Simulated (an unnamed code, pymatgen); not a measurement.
**CuPb₂S₂Br₂: how the pattern answers strain component zz**

Space group I4/mmm (no. 139), a = 4.7587 Å, c = 15.4429 Å.

```csv
site,atom,x,y,z
4e,Pb,1/2,1/2,0.1224
4d,Br,1/2,0,1/4
2a,Cu,0,0,0
4c,S,1/2,0,0
```

A made-up structure: cell and coordinates come from a PBEsol relaxation of a made-up starting structure.

Calculated pattern (pymatgen): kinematic powder X-ray diffraction, neutral independent atoms without anomalous dispersion, Lorentz-polarisation factor of an unpolarised beam without monochromator, isotropic B of 0.64 Å² (Pb), 0.65 Å² (Br), 0.88 Å² (Cu) and 0.77 Å² (S).

Radiation: X-rays of λ = 0.2066 Å; lines of intensity 0.5 or more. The frame has x along a, y in the ab plane and z along c*. The series: strain component zz, fractional coordinates held.

Lines within 0.002° are merged and each list is scaled to its strongest, cut at its first lines and, in the strained lists, at 1. Unstrained pattern:

```
2θ (°)   d (Å)      I  hkl
 2.603  4.5477   62.2  101
 3.066  3.8607    2.0  004
 3.388  3.4943   81.1  103
 3.518  3.3649   18.3  110
 3.838  3.0847   16.5  112
 4.570  2.5907   47.4  105
 4.668  2.5367  100.0  114
 4.977  2.3794   65.0  200
 5.617  2.1082   19.5  211
 5.793  2.0443    2.7  116
 5.846  2.0256    2.4  204
 5.917  2.0015    5.8  107
 6.022  1.9667   36.5  213
 6.135  1.9304   17.9  008
 6.759  1.7524   32.1  215
 6.779  1.7472    0.6  206
```

Strain -0.01: cell a = 4.7587 Å, b = 4.7587 Å, c = 15.2884 Å, α = 90.00°, β = 90.00°, γ = 90.00°; space group I4/mmm.

| 2θ (°) | I | hkl |
| --- | --- | --- |
| 2.605 | 62.8 | 101 |
| 3.097 | 2.0 | 004 |
| 3.404 | 81.1 | 103 |
| 3.518 | 18.5 | 110 |
| 3.844 | 16.6 | 112 |
| 4.603 | 47.1 | 105 |
| 4.688 | 100.0 | 114 |
| 4.977 | 65.8 | 200 |
| 5.618 | 19.8 | 211 |
| 5.830 | 2.7 | 116 |
| 5.863 | 2.4 | 204 |
| 5.966 | 5.7 | 107 |
| 6.031 | 36.8 | 213 |
| 6.197 | 17.5 | 008 |
| 6.781 | 32.1 | 215 |

Strain -0.03: cell a = 4.7587 Å, b = 4.7587 Å, c = 14.9796 Å, α = 90.00°, β = 90.00°, γ = 90.00°; space group I4/mmm.

| 2θ (°) | I | hkl |
| --- | --- | --- |
| 2.610 | 64.0 | 101 |
| 3.161 | 2.0 | 004 |
| 3.437 | 81.2 | 103 |
| 3.518 | 18.9 | 110 |
| 3.857 | 16.9 | 112 |
| 4.670 | 46.5 | 105 |
| 4.731 | 100.0 | 114 |
| 4.977 | 67.4 | 200 |
| 5.620 | 20.2 | 211 |
| 5.897 | 2.5 | 204 |
| 5.907 | 2.7 | 116 |
| 6.049 | 37.3 | 213 |
| 6.068 | 5.6 | 107 |
| 6.325 | 16.9 | 008 |
| 6.827 | 32.3 | 215 |

At strain -0.03, 114 at 4.668° moves to 4.731°; 103 at 3.388° moves to 3.437°; 200 at 4.977° hardly moves; 101 at 2.603° hardly moves. The space group is kept, so lines move without splitting. A line shifts by Δ(2θ) = −2 tan θ Δd/d, more at high angle for equal Δd/d.

Measured cost of this study's runs, whether or not they are used above (CuPb2S2Br2), all on 4 threads of Arm Neoverse V1, shared host:

| program | run | level | atoms | k-mesh | cutoff | runs | wall time |
| --- | --- | --- | --- | --- | --- | --- | --- |
| pymatgen | X-ray powder pattern | – | – | – | – | 3 | 1.5 s each |
| unnamed code | cell relaxation | PBEsol, spin-polarised | 7 | 8×8×8 | 420 eV | 1 | 84 s |

[Logs are printed without paths, hosts, clocks, repeated set-up lines and the standing remarks that a program may print on its own settings, such as how far it seeks lower states.]

[A formula made up here can match a known compound.]
